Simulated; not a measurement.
# Simulated STM of Pd(110)-(3x1)-S, longbridge site, part 2 of 2

Wanted: filled- and empty-state images of Pd(110)-(3x1)-S, longbridge site.

Plane-wave DFT, PBE, built-in PAW (the session's first sound run).

So far, work function, upper face (eV): step 2 (relaxing the slab) 5.05; step 3 (band densities for the images) 5.07.

### Step 4. Another functional: hamiltonian.xc = "rpbe"

This step: plane-wave DFT, RPBE, built-in PAW; Tersoff-Hamann images, but for the change named below.

The geometry is kept and the functional is RPBE; other changes against the main runs: but for the change named below files.

Contents of input.yaml:

```yaml
crystal:
  lattice:
    - [3.89, 0.0, 0.0]
    - [0.0, 8.2519361364, 0.0]
    - [0.0, 0.0, 24.0532955901]
  atoms:
    - { symbol: Pd, position: [0.0, 0.0, 0.3533819292] }
    - { symbol: Pd, position: [0.0, 0.33333333, 0.3533819292] }
    - { symbol: Pd, position: [0.0, 0.66666667, 0.3533819292] }
    - { symbol: Pd, position: [0.5, 0.16666667, 0.4105600687] }
    - { symbol: Pd, position: [0.5, 0.5, 0.4105600687] }
    - { symbol: Pd, position: [0.5, 0.83333333, 0.4105600687] }
    - { symbol: Pd, position: [0.0, 0.0, 0.4689440399] }
    - { symbol: Pd, position: [0.0, 0.3336126434, 0.4695991796] }
    - { symbol: Pd, position: [0.0, 0.6663873566, 0.4695991796] }
    - { symbol: Pd, position: [0.5, 0.1672026871, 0.5303016325] }
    - { symbol: Pd, position: [0.5, 0.5, 0.5295966141] }
    - { symbol: Pd, position: [0.5, 0.8327973129, 0.5303016325] }
    - { symbol: Pd, position: [0.0, 0.0, 0.5869084399] }
    - { symbol: Pd, position: [0.0, 0.3369046438, 0.5853316187] }
    - { symbol: Pd, position: [0.0, 0.6630953562, 0.5853316187] }
    - { symbol: S, position: [0.5, 0.0, 0.6313735583] }
kpoints:
  mp_grid: { grid: [16, 8, 1] }
hamiltonian:
  xc: rpbe
scf:
  occupations: { method: fermi_dirac, width: 0.05 }
  convergence: { dr2_threshold: 1.0e-09 }
  n_extra_bands: 31
efield:
  axis: 3
  dipole_correction: true
  ramp_position: 0.97
  ramp_width: 0.06
output:
  band_densities: [{ e_range: [-0.4, 0] }, { e_range: [0, 0.4] }]
  write_potential: true
  write_density: true
  volumetric_format: npy
```

On the command line:

```
$ dft run input.yaml --threads 4 --pin off --max-ram 12288MiB --backend cpu --events-out ev --progress --plain --runs-dir out
```

It took 5.8 min on 4 threads of Arm Neoverse V2, shared host; peak memory 6.7 GiB; 23 min of CPU time.

Numbers from this step:

```yaml
energy_at_zero_smearing: -105609.6181 eV
work_function_upper_face: 4.943 eV
work_function_lower_face: 4.580 eV
dipole_along_the_normal: -0.06435 e·Å
decay_constant_at_minus_0p4_v: 1.325 Å⁻¹
decay_constant_at_plus_0p4_v: 1.271 Å⁻¹
step_between_the_vacuum_levels: 0.3628 eV
```

Tip height over the top atom over a1 and a2. Constant current at the density 1.385e-05 e/Å^3, sample bias -0.4 V.

Values in Å, 12 rows by 16 columns, each cell a mean:
```
2.86 2.90 2.99 3.09 3.17 3.24 3.28 3.31 3.31 3.30 3.27 3.21 3.14 3.05 2.95 2.88
2.88 2.92 3.00 3.09 3.16 3.22 3.27 3.29 3.30 3.28 3.25 3.20 3.13 3.05 2.97 2.90
2.87 2.89 2.94 3.00 3.05 3.10 3.14 3.16 3.16 3.15 3.12 3.08 3.03 2.97 2.92 2.88
2.82 2.82 2.83 2.85 2.87 2.89 2.90 2.91 2.91 2.91 2.90 2.88 2.86 2.84 2.83 2.82
2.72 2.72 2.70 2.68 2.65 2.62 2.59 2.57 2.57 2.58 2.60 2.63 2.66 2.69 2.71 2.72
2.64 2.62 2.60 2.56 2.51 2.45 2.39 2.35 2.34 2.36 2.42 2.47 2.53 2.58 2.61 2.63
2.67 2.66 2.63 2.60 2.55 2.50 2.45 2.42 2.41 2.43 2.47 2.52 2.57 2.61 2.64 2.66
2.77 2.76 2.76 2.74 2.73 2.72 2.71 2.70 2.70 2.71 2.71 2.72 2.74 2.75 2.76 2.76
2.84 2.86 2.88 2.92 2.95 2.98 3.01 3.02 3.03 3.02 3.00 2.97 2.94 2.90 2.87 2.85
2.88 2.91 2.97 3.04 3.11 3.16 3.20 3.22 3.23 3.22 3.19 3.14 3.08 3.01 2.94 2.89
2.87 2.92 3.00 3.10 3.17 3.24 3.28 3.31 3.31 3.30 3.27 3.21 3.15 3.05 2.97 2.89
2.85 2.89 2.98 3.08 3.16 3.23 3.28 3.30 3.31 3.30 3.26 3.21 3.13 3.04 2.94 2.87
```
Columns: a1 from 0 to 0.963; rows upwards: a2 from 0 to 0.967.

Tip height over the top atom over a1 and a2. Constant current at the density 1.374e-05 e/Å^3, sample bias +0.4 V.

Ten even steps from '_' (2.43 Å) to '@' (3.46 Å), each cell a mean:
```
++******####%%%%%%@@@@@@@@@@@@@@@@@@@@%%%%%%####******
++++++****####%%%%%%@@@@@@@@@@@@@@@@%%%%%%####****++++
====++++++****######%%%%%%%%%%%%%%%%######****++++++==
----======++++++********########********++++++======--
::----------========++++++++++++++++========----------
::::::::::::::::------------------------::::::::::::::
::::::::::....................................::::::::
::::::::..........____________________..........::::::
::::::::........________________________........::::::
::::::..........________________________..........::::
::::::..........________________________..........::::
::::::..........________________________..........::::
::::::..........________________________..........::::
::::::::..........____________________..........::::::
::::::::::....................................::::::::
::::::::::::::::::::::::::::::::::::::::::::::::::::::
::::::--------============================--------::::
------======++++++********************++++++======----
======++++******########%%%%%%%%########******++++====
++++++****######%%%%%%@@@@@@@@@@@@%%%%%%######****++++
++++****####%%%%%%@@@@@@@@@@@@@@@@@@@@%%%%%%####****++
********####%%%%@@@@@@@@@@@@@@@@@@@@@@@@%%%%####******
```
Columns: a1 from 0 to 0.963; rows upwards: a2 from 0 to 0.967.

The work function comes to 4.94 eV, -0.13 eV from the first level.

### Step 5. Another functional: hamiltonian.xc = "r2scan"

This step: plane-wave DFT, r2SCAN, built-in PAW; Tersoff-Hamann images, but for the change named below.

The geometry is kept and the functional is r2SCAN; other changes against the main runs: but for the change named below files and cutoff 420 → 500.

Edit input.yaml of step 4 so:

```diff
@@ -25,3 +25,3 @@
 hamiltonian:
-  xc: rpbe
+  xc: r2scan
 scf:
```

It took 13 min on 4 threads; peak memory 9.4 GiB.

This step gave:

| Quantity | Value |
| --- | --- |
| energy at zero smearing | -105685.9463 eV |
| work function, upper face | 5.192 eV |
| work function, lower face | 4.750 eV |
| dipole along the normal | -0.07851 e·Å |
| decay constant at -0.4 V | 1.379 Å⁻¹ |
| decay constant at +0.4 V | 1.310 Å⁻¹ |
| step between the vacuum levels | 0.4426 eV |

Tip height over the top atom over a1 and a2. Constant current at the density 9.761e-06 e/Å^3, sample bias -0.4 V.

Ten even steps from '0' (2.29 Å) to '9' (3.32 Å):
```
555667788899999999999888776655
555667788899999999999888776655
556667788999999999999988776665
556667788899999999999888776665
555666777888889998888877766655
555556666777777777777766665555
555555555566666666666555555555
444444444444444444444444444444
433333333332222222223333333333
333332222211111011111222223333
222222211100000000000111222222
222222221110000000001112222222
333333222221111111112222233333
444444333333333333333333344444
444444445555555555555554444444
555555566666666766666666555555
555566677778888888887777666555
555666778888999999988887766655
556667788899999999999888776665
555667788999999999999988776655
555667788899999999999888776655
555667788899999999999888776655
```
Columns: a1 from 0 to 0.967; rows upwards: a2 from 0 to 0.984.

Tip height over the top atom over a1 and a2. Constant current at the density 8.584e-06 e/Å^3, sample bias +0.4 V.

Ten even steps from '0' (2.17 Å) to '9' (3.45 Å):
```
777778889999999999999998887777
777778888999999999999988887777
666777788888999999988888777766
666666777788888888888777766666
555555666667777777776666655555
444444455555555555555555444444
333333333333333333333333333333
333322222222211111222222222333
222222211111000000011111222222
222111111100000000000111111122
111111110000000000000001111111
111111111000000000000011111111
222221111100000000000111112222
222222221111110001111112222222
333333322222222222222222333333
333334444444444444444444443333
444445555556666666665555554444
555566666777777777777766666555
666667777888888888888877776666
667777888899999999999888877776
777778888999999999999988887777
777778889999999999999998887777
```
Columns: a1 from 0 to 0.967; rows upwards: a2 from 0 to 0.984.

The work function comes to 5.19 eV, +0.12 eV from the first level.

### Step 6. The same run with other settings

This step: plane-wave DFT, PBE, built-in PAW; Tersoff-Hamann images.

A run with a changed input: it repeats the earlier run that gave the images with kpoints.mp_grid.grid from [16, 8, 1] to [4, 2, 1]; its output block differs too.

Edit input.yaml of step 5 so:

```diff
@@ -23,5 +23,5 @@
 kpoints:
-  mp_grid: { grid: [16, 8, 1] }
+  mp_grid: { grid: [4, 2, 1] }
 hamiltonian:
-  xc: r2scan
+  xc: pbe
 scf:
```

Run time: 35 s. Hardware: 4 threads; peak memory 2.3 GiB.

| quantity | this run | earlier run | difference |
| --- | --- | --- | --- |
| work function, upper face (eV) | 5.082 | 5.073 | 0.0091 |
| work function, lower face (eV) | 4.748 | 4.765 | -0.016 |
| dipole along the normal (e·Å) | -0.05925 | -0.05474 | -0.0045 |
| decay constant at -0.4 V (Å⁻¹) | 1.368 | 1.344 | 0.024 |
| corrugation at -0.4 V, setpoint from 3 Å (Å) | 0.8333 | 1.020 | -0.19 |
| decay constant at +0.4 V (Å⁻¹) | 1.299 | 1.293 | 0.0069 |
| corrugation at +0.4 V, setpoint from 3 Å (Å) | 1.097 | 0.9666 | 0.13 |

What moves beyond 0.01 in its unit (for the dipole 0.5 % and 5e-5 e·Å, for corrugations under 0.1 Å a tenth of their size): corrugation at -0.4 V, setpoint from 3 Å (-0.187 Å), dipole along the normal (-0.00451 e·Å), corrugation at +0.4 V, setpoint from 3 Å (+0.13 Å), decay constant at -0.4 V (+0.0241 Å⁻¹) and work function, lower face (-0.0163 eV).

The change shows in the results, which are not taken further.

### Step 7. A changed input: hamiltonian.dispersion = "d3bj"

This step: plane-wave DFT, PBE, built-in PAW; Tersoff-Hamann images, but for the change named below.

Another changed input: it repeats the earlier run that gave the images with hamiltonian.dispersion to d3bj; its output block differs too.

Edit input.yaml of step 6 so:

```diff
@@ -23,5 +23,6 @@
 kpoints:
-  mp_grid: { grid: [4, 2, 1] }
+  mp_grid: { grid: [16, 8, 1] }
 hamiltonian:
   xc: pbe
+  dispersion: d3bj
 scf:
```

Wall time 5.8 min (4 threads); peak memory 6.7 GiB.

Numbers from this step:

* energy at zero smearing: -105496.6015 eV
* work function, upper face: 5.073 eV
* work function, lower face: 4.765 eV
* dipole along the normal: -0.05474 e·Å
* decay constant at -0.4 V: 1.344 Å⁻¹
* decay constant at +0.4 V: 1.293 Å⁻¹
* step between the vacuum levels: 0.3086 eV

Tip height over the top atom over a1 and a2. Constant current at the density 1.244e-05 e/Å^3, sample bias -0.4 V.

Ten even steps from '_' (2.31 Å) to '@' (3.32 Å), each cell a mean:
```
++++++****####%%%%@@@@@@@@@@@@@@@@@@@@%%%%####****++++
++++++****##%%%%%%@@@@@@@@@@@@@@@@@@@@%%%%%%##****++++
++++******##%%%%%%@@@@@@@@@@@@@@@@@@@@%%%%%%##******++
++++++****####%%%%%%@@@@@@@@@@@@@@@@%%%%%%####****++++
++++++******######%%%%%%%%%%%%%%%%%%%%######******++++
++++++++++**********################**********++++++++
==++++++++++++++++++++++++++++++++++++++++++++++++++++
======================================================
----------------::::::::::::::::::::::::--------------
----------::::::........________........::::::--------
------::::::::......________________......::::::::----
--------::::::::......____________......::::::::------
--------------::::::::............::::::::------------
==============----------------------------============
==========++++++++++++++++++++++++++++++++++++========
++++++++++++++****************************++++++++++++
++++++++******########%%%%%%%%%%%%########******++++++
++++++****######%%%%%%@@@@@@@@@@@@%%%%%%######****++++
++++******####%%%%@@@@@@@@@@@@@@@@@@@@%%%%####******++
++++++****##%%%%%%@@@@@@@@@@@@@@@@@@@@%%%%%%##****++++
++++++****####%%%%@@@@@@@@@@@@@@@@@@@@%%%%####****++++
++++++****####%%%%@@@@@@@@@@@@@@@@@@@@%%%%####****++++
```
Columns: a1 from 0 to 0.963; rows upwards: a2 from 0 to 0.967.

Tip height over the top atom over a1 and a2. Constant current at the density 1.304e-05 e/Å^3, sample bias +0.4 V.

Ten even steps from '0' (2.50 Å) to '9' (3.46 Å), each cell a mean:
```
556667788999999999988776665
555566778889999998887766555
444556667778888887776665544
333344555666666666655544333
222233334444455444443333222
222222222222222222222222222
221111111111000011111111112
222111110000000000001111122
222111110000000000001111122
222111110000000000001111122
222111111000000000011111122
222111111000000000011111122
222111110000000000001111122
222111110000000000001111122
221111111100000000111111112
222222222222222222222222222
222222333344444444333322222
333334455566666666555443333
344455666777777777766655444
455566778888999988887766555
555667788999999999988776655
556677888999999999988877665
```
Columns: a1 from 0 to 0.963; rows upwards: a2 from 0 to 0.967.

| quantity | this run | earlier run | difference |
| --- | --- | --- | --- |
| work function, upper face (eV) | 5.073 | 5.073 | 1.7e-12 |
| work function, lower face (eV) | 4.765 | 4.765 | -1.3e-12 |
| dipole along the normal (e·Å) | -0.05474 | -0.05474 | -5.4e-13 |
| decay constant at -0.4 V (Å⁻¹) | 1.344 | 1.344 | -1.2e-9 |
| corrugation at -0.4 V, setpoint from 3 Å (Å) | 1.020 | 1.020 | -1.2e-10 |
| decay constant at +0.4 V (Å⁻¹) | 1.293 | 1.293 | -4.0e-9 |
| corrugation at +0.4 V, setpoint from 3 Å (Å) | 0.9666 | 0.9666 | 4.3e-10 |

Nothing in the table moves by 0.01 in its unit (for the dipole 0.5 % and 5e-5 e·Å).

### Step 8. Outcome

```json
{"work function": "5.07 eV", "filled states, sample bias -0.05 V, setpoint the mean density at 3 Å": "corrugation 1.2 Å, highest over S", "filled states, sample bias -0.05 V, setpoint the mean density at 4.5 Å": "corrugation 0.79 Å, highest over S", "filled states, sample bias -0.4 V, setpoint the mean density at 3 Å": "corrugation 1.0 Å, highest over S", "filled states, sample bias -0.4 V, setpoint the mean density at 4.5 Å": "corrugation 0.61 Å, highest over S", "filled states, sample bias -1.2 V, setpoint the mean density at 3 Å": "corrugation 0.81 Å, highest over S", "filled states, sample bias -1.2 V, setpoint the mean density at 4.5 Å": "corrugation 0.52 Å, highest over S", "empty states, sample bias +0.05 V, setpoint the mean density at 3 Å": "corrugation 1.5 Å, highest over S", "empty states, sample bias +0.05 V, setpoint the mean density at 4.5 Å": "corrugation 1.00 Å, highest over S", "empty states, sample bias +0.4 V, setpoint the mean density at 3 Å": "corrugation 0.97 Å, highest over S", "empty states, sample bias +0.4 V, setpoint the mean density at 4.5 Å": "corrugation 0.63 Å, highest over S", "empty states, sample bias +1.2 V, setpoint the mean density at 3 Å": "corrugation 0.76 Å, highest over S", "empty states, sample bias +1.2 V, setpoint the mean density at 4.5 Å": "corrugation 0.43 Å, highest over S"}
```

In words: The bright spots lie over S in the filled states and over S in the empty states, with corrugations from 0.43 to 1.5 Å. Between 3 and 5 Å the density falls as exp(−2κz) with κ from 1.14 to 1.35 Å⁻¹, so the current drops by a factor of 9.8 to 15 per ångström. Windows of 0.1 eV or less hold few states of the mesh, so their images are sensitive to sampling. The Tersoff-Hamann model takes an s-wave tip and leaves out forces between tip and sample. The in-plane cell was held at the value typed in, not relaxed. Spin-orbit coupling is left out, which matters for the bands of elements this heavy.

[Logs are printed without paths, hosts, clocks, repeated set-up lines and the standing remarks that a program may print on its own settings, such as how far it seeks lower states.]

[Hosts, paths, dates, database ids (printed as entryN), source tags and the programs' standing remarks are cut or masked in the printed files.]
